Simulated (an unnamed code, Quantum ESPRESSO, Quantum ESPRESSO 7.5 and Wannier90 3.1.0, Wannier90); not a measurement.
**zigzag Mo chain, bond 2.25 Å, width 1.6 Å: Wannier functions and conductance**

How many channels does the wire offer, and does a small Wannier basis get them right? The wire: zigzag Mo chain, bond 2.25 Å, width 1.6 Å.

Program: Quantum ESPRESSO 7.5 and Wannier90 3.1.0. Level of theory: plane-wave DFT, PBE, GBRV ultrasoft pseudopotentials (cross-check by the unnamed code with PAW datasets). Results are calculated unless marked as measured.

**1. The structure**

The cell holds 2 atoms: 2 Mo. Its edges and angles: a = 9.000 Å, b = 8.000 Å, c = 3.164 Å, α = 90.0°, β = 90.0°, γ = 90.0°. Vacuum lies along a and b. The structure's axis is c.

**2. SCF with pw.x**

scf.in reads:

```
&control
  prefix = 'scf'
  outdir = './out'
  pseudo_dir = './pseudo'
  calculation = 'scf'
  tprnfor = .true.
/
&system
  ibrav = 0
  nat = 2
  ntyp = 1
  ecutwfc = 34
  ecutrho = 170
  occupations = 'smearing'
  smearing = 'mv'
  degauss = 0.005
/
&electrons
  conv_thr = 1e-07
  mixing_beta = 0.4
  electron_maxstep = 120
  mixing_mode = 'local-TF'
/
ATOMIC_SPECIES
  Mo  95.9500  mo_pbe_v1.uspp.F.UPF
CELL_PARAMETERS angstrom
  9.00000000000000 0.00000000000000 0.00000000000000
  0.00000000000000 8.00000000000000 0.00000000000000
  0.00000000000000 0.00000000000000 3.16385840391127
ATOMIC_POSITIONS crystal
  Mo  -0.088888888900 0.000000000000 0.000000000000
  Mo  0.088888888900 0.000000000000 0.500000000000
K_POINTS automatic
  1 1 24 0 0 0
```

The run is started by

```sh
$ OMP_NUM_THREADS=1 mpirun -n 2 pw.x -nk 2 -in scf.in > scf.out
```

The program printed:

```text
Program PWSCF v.7.5 starts
[citation notice left out]

     Parallel version (MPI & OpenMP), running on       2 processor cores
     Number of MPI processes:                 2
     Threads/MPI process:                     1

     MPI processes distributed on     1 nodes
[...]
Current dimensions of program PWSCF are:
     Max number of different atomic species (ntypx) = 10
     Max number of k-points (npk) =  40000
     Max angular momentum in pseudopotentials (lmaxx) =  4
     Message from routine setup:
     using ibrav=0 with symmetry is DISCOURAGED, use correct ibrav instead

     K-points division:     npool     =       2
     Subspace diagonalization in iterative solution of the eigenvalue problem:
     a serial algorithm will be used

     G-vector sticks info
     --------------------
     sticks:   dense  smooth     PW     G-vecs:    dense   smooth      PW
     Sum        3489    2787    829                57537    41157    6637

     Using Slab Decomposition

     bravais-lattice index     =            0
     lattice parameter (alat)  =      17.0075  a.u.
     unit-cell volume          =    1537.2558 (a.u.)^3
     number of atoms/cell      =            2
     number of atomic types    =            1
     number of electrons       =        28.00
     number of Kohn-Sham states=           18
     kinetic-energy cutoff     =      34.0000  Ry
     charge density cutoff     =     170.0000  Ry
     scf convergence threshold =      1.0E-07
     mixing beta               =       0.4000
     number of iterations used =            8  local-TF  mixing
     Exchange-correlation= SLA  PW   PBE  PBE
                           (   1   4   3   4   0   0   0)

     celldm(1)=  17.007535  celldm(2)=   0.000000  celldm(3)=   0.000000
     celldm(4)=   0.000000  celldm(5)=   0.000000  celldm(6)=   0.000000

     crystal axes: (cart. coord. in units of alat)
               a(1) = (   1.000000   0.000000   0.000000 )
               a(2) = (   0.000000   0.888889   0.000000 )
               a(3) = (   0.000000   0.000000   0.351540 )

     reciprocal axes: (cart. coord. in units 2 pi/alat)
               b(1) = (  1.000000  0.000000  0.000000 )
               b(2) = (  0.000000  1.125000  0.000000 )
               b(3) = (  0.000000  0.000000  2.844628 )

     PseudoPot. # 1 for Mo read from file:
     ./pseudo/mo_pbe_v1.uspp.F.UPF
     Pseudo is Ultrasoft + core correction, Zval = 14.0
     Generated by new atomic code, or converted to UPF format
     Using radial grid of  889 points,  6 beta functions with:
                l(1) =   0
                l(2) =   0
                l(3) =   1
                l(4) =   1
                l(5) =   2
                l(6) =   2
     Q(r) pseudized with  6 coefficients,  rinner =    1.000   1.000   1.000
                                                       1.000   1.000

     atomic species   valence    mass     pseudopotential
     Mo               14.00    95.95000     Mo( 1.00)

      8 Sym. Ops., with inversion, found ( 4 have fractional translation)

   Cartesian axes

     site n.     atom                  positions (alat units)
         1        Mo     tau(   1) = (  -0.0888889   0.0000000   0.0000000  )
         2        Mo     tau(   2) = (   0.0888889   0.0000000   0.1757699  )

     number of k points=    13  Marzari-Vanderbilt smearing, width (Ry)=  0.0050
                       cart. coord. in units 2pi/alat
        k(    1) = (   0.0000000   0.0000000   0.0000000), wk =   0.0833333
        k(    2) = (   0.0000000   0.0000000   0.1185262), wk =   0.1666667
        k(    3) = (   0.0000000   0.0000000   0.2370523), wk =   0.1666667
        k(    4) = (   0.0000000   0.0000000   0.3555785), wk =   0.1666667
        k(    5) = (   0.0000000   0.0000000   0.4741047), wk =   0.1666667
        k(    6) = (   0.0000000   0.0000000   0.5926308), wk =   0.1666667
        k(    7) = (   0.0000000   0.0000000   0.7111570), wk =   0.1666667
        k(    8) = (   0.0000000   0.0000000   0.8296831), wk =   0.1666667
        k(    9) = (   0.0000000   0.0000000   0.9482093), wk =   0.1666667
        k(   10) = (   0.0000000   0.0000000   1.0667355), wk =   0.1666667
[...]
k(   13) = (   0.0000000   0.0000000  -1.4223140), wk =   0.0833333

     Dense  grid:    57537 G-vectors     FFT dimensions: (  72,  64,  30)

     Smooth grid:    41157 G-vectors     FFT dimensions: (  64,  60,  24)

     Estimated max dynamical RAM per process >     132.33 MB

     Estimated total dynamical RAM >     250.60 MB

     Check: negative core charge=   -0.000002

     Initial potential from superposition of free atoms

     starting charge      27.9979, renormalised to      28.0000

     negative rho (up, down):  1.937E-03 0.000E+00
     Starting wfcs are   26 randomized atomic wfcs

     total cpu time spent up to now is        0.7 secs

     per-process dynamical memory:    45.8 Mb

     Self-consistent Calculation

     iteration #  1     ecut=    34.00 Ry     beta= 0.40
     Davidson diagonalization with overlap
     ethr =  1.00E-02,  avg # of iterations =  2.0

     negative rho (up, down):  1.766E-04 0.000E+00

     total cpu time spent up to now is        1.7 secs

     total energy              =    -278.40728418 Ry
     estimated scf accuracy    <       0.85865164 Ry

     iteration #  2     ecut=    34.00 Ry     beta= 0.40
[...]
total energy              =    -278.07721942 Ry
     estimated scf accuracy    <       0.58980615 Ry

     iteration #  3     ecut=    34.00 Ry     beta= 0.40
[...]
Minimization algorithm failed to find Fermi energy: reverting to bisection
     Possible cause: smearing is larger than the electronic band-gap.

[...]
total energy              =    -278.21781551 Ry
     estimated scf accuracy    <       0.11456961 Ry

     iteration #  4     ecut=    34.00 Ry     beta= 0.40
[...]
negative rho (up, down):  4.845E-06 0.000E+00

[...]
total energy              =    -278.24100789 Ry
     estimated scf accuracy    <       0.04602976 Ry

     iteration #  5     ecut=    34.00 Ry     beta= 0.40
[...]
negative rho (up, down):  4.054E-06 0.000E+00

[...]
total energy              =    -278.22750165 Ry
     estimated scf accuracy    <       0.03106459 Ry

     iteration #  6     ecut=    34.00 Ry     beta= 0.40
[...]
negative rho (up, down):  3.352E-05 0.000E+00

[...]
total energy              =    -278.23430860 Ry
     estimated scf accuracy    <       0.00182429 Ry

     iteration #  7     ecut=    34.00 Ry     beta= 0.40
[...]
negative rho (up, down):  5.236E-04 0.000E+00

[...]
total energy              =    -278.23430202 Ry
     estimated scf accuracy    <       0.00129452 Ry

     iteration #  8     ecut=    34.00 Ry     beta= 0.40
[...]
negative rho (up, down):  2.265E-03 0.000E+00

[...]
total energy              =    -278.23462518 Ry
     estimated scf accuracy    <       0.00012625 Ry

     iteration #  9     ecut=    34.00 Ry     beta= 0.40
[...]
negative rho (up, down):  1.930E-03 0.000E+00

[...]
total energy              =    -278.23465899 Ry
     estimated scf accuracy    <       0.00003271 Ry

     iteration # 10     ecut=    34.00 Ry     beta= 0.40
[...]
negative rho (up, down):  2.050E-03 0.000E+00

[...]
total energy              =    -278.23467497 Ry
     estimated scf accuracy    <       0.00000091 Ry

     iteration # 11     ecut=    34.00 Ry     beta= 0.40
[...]
negative rho (up, down):  2.096E-03 0.000E+00

[...]
total energy              =    -278.23467538 Ry
     estimated scf accuracy    <       0.00000013 Ry

     iteration # 12     ecut=    34.00 Ry     beta= 0.40
[...]
negative rho (up, down):  1.921E-03 0.000E+00

[...]
End of self-consistent calculation

          k = 0.0000 0.0000 0.0000 (  5145 PWs)   bands (ev):

   -61.1226 -60.3165 -35.8159 -35.6284 -35.1777 -34.5950 -34.0254 -33.8222
    -4.3433  -3.0954  -2.3868  -1.7706  -1.7579  -0.6451   0.2361   0.3678
     1.2371   1.3354

          k = 0.0000 0.0000 0.1185 (  5155 PWs)   bands (ev):

   -61.1189 -60.3197 -35.8196 -35.6400 -35.1749 -34.5972 -34.0164 -33.8219
    -4.3061  -3.0522  -2.3976  -1.7677  -1.7550  -0.7531   0.2815   0.4783
     1.2599   1.3214

          k = 0.0000 0.0000 0.2371 (  5139 PWs)   bands (ev):

   -61.1080 -60.3292 -35.8306 -35.6729 -35.1665 -34.6035 -33.9908 -33.8210
    -4.1953  -2.9237  -2.4244  -1.7981  -1.7088  -0.9921   0.4091   0.7242
     1.2461   1.3766

          k = 0.0000 0.0000 0.3556 (  5163 PWs)   bands (ev):

   -61.0902 -60.3450 -35.8486 -35.7226 -35.1528 -34.6141 -33.9531 -33.8188
    -4.0134  -2.7140  -2.4532  -1.8506  -1.6333  -1.2685   0.5943   1.0102
     1.1644   1.4368

          k = 0.0000 0.0000 0.4741 (  5149 PWs)   bands (ev):

   -61.0656 -60.3668 -35.8730 -35.7829 -35.1339 -34.6288 -33.9086 -33.8149
    -3.7655  -2.4673  -2.4301  -1.9260  -1.5440  -1.5313   0.7943   1.1051
     1.2944   1.5470

          k = 0.0000 0.0000 0.5926 (  5153 PWs)   bands (ev):

   -61.0348 -60.3944 -35.9027 -35.8476 -35.1104 -34.6475 -33.8626 -33.8085
    -3.4607  -2.4491  -2.0833  -2.0226  -1.8021  -1.4066   0.9518   1.0838
     1.5547   1.7262

[...]
the Fermi energy is     0.1562 ev

     WARNING: integrated charge=    28.00308410, expected=    28.00000000

!    total energy              =    -278.23467675 Ry
     estimated scf accuracy    <       0.00000003 Ry
     smearing contrib. (-TS)   =       0.00001283 Ry
     internal energy E=F+TS    =    -278.23468957 Ry

     The total energy is F=E-TS. E is the sum of the following terms:
     one-electron contribution =    -450.42291918 Ry
     hartree contribution      =     221.14783702 Ry
     xc contribution           =     -38.49544045 Ry
     ewald contribution        =     -10.46416696 Ry

     convergence has been achieved in  12 iterations

     negative rho (up, down):  1.921E-03 0.000E+00

     Forces acting on atoms (cartesian axes, Ry/au):

     atom    1 type  1   force =     0.03307561   -0.00000000    0.00000000
     atom    2 type  1   force =    -0.03307561    0.00000000    0.00000000

     Total force =     0.046776     Total SCF correction =     0.000226

[...]
=------------------------------------------------------------------------------=
   JOB DONE.
=------------------------------------------------------------------------------=
```

Wall time 14 s (2 MPI ranks of Arm Neoverse V2, shared host); peak memory 0.19 GiB; 28 s of CPU time.

Numbers from this step:

```
free energy  : -3785.5756 eV
Fermi energy : 0.1562 eV
```

The program's own clock; routines nest. Time by routine:

| routine | wall time (s) | calls |
| --- | --- | --- |
| PWSCF | 13.48 | 1 |
| electrons | 12.61 | 1 |
| c_bands | 7.17 | 12 |
| cegterg | 6.64 | 84 |
| h_psi | 5.29 | 388 |
| fftw | 5.01 | 9410 |
| vloc_psi | 4.66 | 388 |
| sum_band | 2.14 | 12 |
| mix_rho | 1.79 | 12 |
| newd | 1.06 | 13 |
| ffts | 0.95 | 1102 |
| init_run | 0.6 | 1 |
| v_of_rho | 0.53 | 13 |
| calbec | 0.45 | 500 |

The run needed 12 iterations to bring the estimated error under 1e-07 Ry; the largest force on any atom, held or free, is 0.85 eV/Å.

**3. Full uniform mesh without symmetry**

Wannier90 needs the states on a whole uniform mesh, listed point by point, without symmetry.

nscf.in reads:

```
&control
  prefix = 'nscf'
  outdir = './out'
  pseudo_dir = './pseudo'
  calculation = 'nscf'
/
&system
  ibrav = 0
  nat = 2
  ntyp = 1
  ecutwfc = 34
  ecutrho = 170
  occupations = 'smearing'
  smearing = 'mv'
  degauss = 0.005
  nosym = .true.
  noinv = .true.
  nbnd = 38
/
&electrons
  conv_thr = 1e-09
  mixing_beta = 0.4
  electron_maxstep = 120
  mixing_mode = 'local-TF'
  diago_full_acc = .true.
/
ATOMIC_SPECIES
  Mo  95.9500  mo_pbe_v1.uspp.F.UPF
CELL_PARAMETERS angstrom
  9.00000000000000 0.00000000000000 0.00000000000000
  0.00000000000000 8.00000000000000 0.00000000000000
  0.00000000000000 0.00000000000000 3.16385840391127
ATOMIC_POSITIONS crystal
  Mo  -0.088888888900 0.000000000000 0.000000000000
  Mo  0.088888888900 0.000000000000 0.500000000000
K_POINTS crystal
12
  0.0000000000 0.0000000000 0.0000000000 0.0833333333
  0.0000000000 0.0000000000 0.0833333333 0.0833333333
  0.0000000000 0.0000000000 0.1666666667 0.0833333333
  0.0000000000 0.0000000000 0.2500000000 0.0833333333
  0.0000000000 0.0000000000 0.3333333333 0.0833333333
  0.0000000000 0.0000000000 0.4166666667 0.0833333333
  0.0000000000 0.0000000000 0.5000000000 0.0833333333
  0.0000000000 0.0000000000 0.5833333333 0.0833333333
  0.0000000000 0.0000000000 0.6666666667 0.0833333333
  0.0000000000 0.0000000000 0.7500000000 0.0833333333
  0.0000000000 0.0000000000 0.8333333333 0.0833333333
  0.0000000000 0.0000000000 0.9166666667 0.0833333333
```

The run is started by

```sh
$ cp -r out/scf.save out/nscf.save
$ cp out/scf.xml out/nscf.xml
$ OMP_NUM_THREADS=1 mpirun -n 2 pw.x -nk 1 -in nscf.in > nscf.out
```

The program printed:

```text
[banner, memory and clock lines left out]
Program PWSCF v.7.5 starts
[citation notice left out]

[...]
bravais-lattice index     =            0
     lattice parameter (alat)  =      17.0075  a.u.
     unit-cell volume          =    1537.2558 (a.u.)^3
     number of atoms/cell      =            2
     number of atomic types    =            1
     number of electrons       =        28.00
     number of Kohn-Sham states=           38
     kinetic-energy cutoff     =      34.0000  Ry
     charge density cutoff     =     170.0000  Ry
     Exchange-correlation= SLA  PW   PBE  PBE
                           (   1   4   3   4   0   0   0)

[...]
PseudoPot. # 1 for Mo read from file:
     ./pseudo/mo_pbe_v1.uspp.F.UPF
     Pseudo is Ultrasoft + core correction, Zval = 14.0
     Generated by new atomic code, or converted to UPF format
     Using radial grid of  889 points,  6 beta functions with:
                l(1) =   0
                l(2) =   0
                l(3) =   1
                l(4) =   1
                l(5) =   2
                l(6) =   2
     Q(r) pseudized with  6 coefficients,  rinner =    1.000   1.000   1.000
                                                       1.000   1.000

     atomic species   valence    mass     pseudopotential
     Mo               14.00    95.95000     Mo( 1.00)

     No symmetry found

[...]
number of k points=    12  Marzari-Vanderbilt smearing, width (Ry)=  0.0050
[...]
Dense  grid:    57537 G-vectors     FFT dimensions: (  72,  64,  25)

     Smooth grid:    41157 G-vectors     FFT dimensions: (  64,  60,  24)

     Check: negative core charge=   -0.000002

     The potential is recalculated from file :
     ./out/nscf.save/charge-density

     negative rho (up, down):  1.931E-03 0.000E+00
     Starting wfcs are   26 randomized atomic wfcs +   12 random wfcs

     Band Structure Calculation
     Davidson diagonalization with overlap

     ethr =  3.57E-12,  avg # of iterations = 50.6

     End of band structure calculation

          k = 0.0000 0.0000 0.0000 (  5145 PWs)   bands (ev):

   -61.1207 -60.3145 -35.8139 -35.6267 -35.1761 -34.5934 -34.0234 -33.8204
    -4.3419  -3.0947  -2.3852  -1.7701  -1.7567  -0.6438   0.2353   0.3684
     1.2342   1.3364   1.3520   2.4784   3.1389   3.7593   4.7916   4.9311
     4.9815   5.3439   5.5061   7.0603   8.1077   8.9244   9.6444  10.2206
    10.6434  10.9410  10.9564  11.7032  11.8606  12.1087

          k = 0.0000 0.0000 0.2371 (  5139 PWs)   bands (ev):

   -61.1062 -60.3273 -35.8286 -35.6712 -35.1649 -34.6019 -33.9888 -33.8192
    -4.1939  -2.9231  -2.4228  -1.7969  -1.7082  -0.9910   0.4083   0.7250
     1.2452   1.3247   1.3775   2.6795   3.1999   3.6489   4.4530   5.0274
     5.0873   5.3868   5.6345   7.3767   8.2050   9.1022   9.7480  10.3599
    10.7338  11.0463  11.0586  11.6604  11.9147  12.0853

[...]
the Fermi energy is     0.1063 ev
     (compare with:     0.1562 eV, computed in scf)

[...]
```

It took 15 s on 2 MPI ranks; peak memory 0.12 GiB; 30 s of CPU time.

This step gave:

```
Fermi energy : 0.1063 eV
```

The program's own clock; routines nest. Time by routine:

| routine | wall time (s) | calls |
| --- | --- | --- |
| PWSCF | 14.65 | 1 |
| electrons | 14.37 | 1 |
| c_bands | 14.37 | 1 |
| cegterg | 13.94 | 35 |
| h_psi | 8.37 | 654 |
| vloc_psi | 7.49 | 654 |
| fftw | 6.79 | 23464 |
| cdiaghg | 0.88 | 619 |
| h_psi:calbec | 0.43 | 654 |
| calbec | 0.43 | 654 |
| s_psi | 0.41 | 654 |
| add_vuspsi | 0.41 | 654 |
| init_run | 0.19 | 1 |
| g_psi | 0.1 | 607 |

(Continued in part 2 of 5.)

[Logs are printed without paths, hosts, clocks, repeated set-up lines and the standing remarks that a program may print on its own settings, such as how far it seeks lower states.]

[Hosts, paths, dates, database ids (printed as entryN), source tags and the programs' standing remarks are cut or masked in the printed files.]

[Maps of the electrostatic potential energy from the unnamed code leave out the sawtooth potential of an applied field or a dipole correction, so their vacuum need not be flat; planar profiles and work functions include it.]
